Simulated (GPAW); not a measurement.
Entries from a set of simulations; values are calculated unless marked as measured.

## 2H-WOS monolayer: simulated STM images

The cell holds 3 atoms: 1 S, 1 W and 1 O. Cell: a = 2.990 Å, b = 2.990 Å, c = 16.813 Å, α = 90.0°, β = 90.0°, γ = 120.0°. Vacuum lies along c.

```
S W O
1.0
     2.99015    0.00000    0.00000
    -1.49508    2.58955    0.00000
     0.00000    0.00000   16.81270
S W O
1 1 1
Direct
  0.33333 0.66666 0.41635
  0.00000 0.00000 0.51397
  0.33333 0.66666 0.58365
```

```
method                                                                              : GPAW, PAW setups; slab in vacuum (and 1 further level or step)
program                                                                             : GPAW 26.7.0
settings of one run                                                                 : mode pw, cutoff 500 eV, PBE, k mesh (12, 12), fermi-dirac smearing, smearing width 0.05 eV, nbands 160, dipole on, probe 4.8 Å, height 3 Å, vac 7 Å, STM (-2, -1, 1.5) V
cost                                                                                : 2 runs, 4.9 min in all on 1 thread of Intel Xeon Platinum 8488C (Sapphire Rapids), shared host (the runs of this entry)
notes                                                                               : The levels nearest the Fermi level on the mesh lie 1.66 eV apart, so the slab is gapped there: the smearing puts the Fermi level inside the gap, and from either face the ionisation energy is the work function plus 0.82 eV. Both are Kohn-Sham levels on the mesh, and semilocal gaps are too small, so the affinity tends to come out too large and the ionisation energy too small. The images are of Tersoff-Hamann type: an s-wave tip, no tip-sample forces, heights closer than in a microscope. The relaxation of atoms and cell ran in a fully periodic cell without the dipole layer, so the atoms of this polar layer felt a small spurious field. The layer’s cell and atoms come from the relaxation; spin-orbit coupling and temperature are left out.
work function, upper and lower face (Fermi level placed in the gap by the smearing) : 5.686 and 4.016 eV
ionisation energy from the upper face (highest filled level on the mesh)            : 6.50 eV
electron affinity from the upper face (lowest empty Kohn-Sham level on the mesh)    : 4.84 eV
dipole along the normal                                                             : -0.0713 e Å
corrugation at -2 V                                                                 : 0.276 Å as printed, 0.22 Å or less without short-wave noise
corrugation at -1 V                                                                 : 0.221 Å as printed, 0.14 Å or less without short-wave noise
corrugation at 1.5 V                                                                : 0.214 Å as printed, 0.17 Å or less without short-wave noise
```

At -2 V, -1 V and 1.5 V GPAW's map carries short-wave noise, which can't be real at this height: without waves under 1.5 Å it spans 0.22 Å against 0.28 Å printed, 0.14 Å against 0.22 Å printed and 0.17 Å against 0.21 Å printed. The reading below uses the filtered value, which may still be too high. The corrugation at constant current is largest at -2 V, where the tip height varies by 0.22 Å over the cell. Negative sample bias images filled states, positive bias empty ones.

[Logs are printed without paths, hosts, clocks, repeated set-up lines and the standing remarks that a program may print on its own settings, such as how far it seeks lower states.]

[Hosts, paths, dates, database ids (printed as entryN), source tags and the programs' standing remarks are cut or masked in the printed files.]
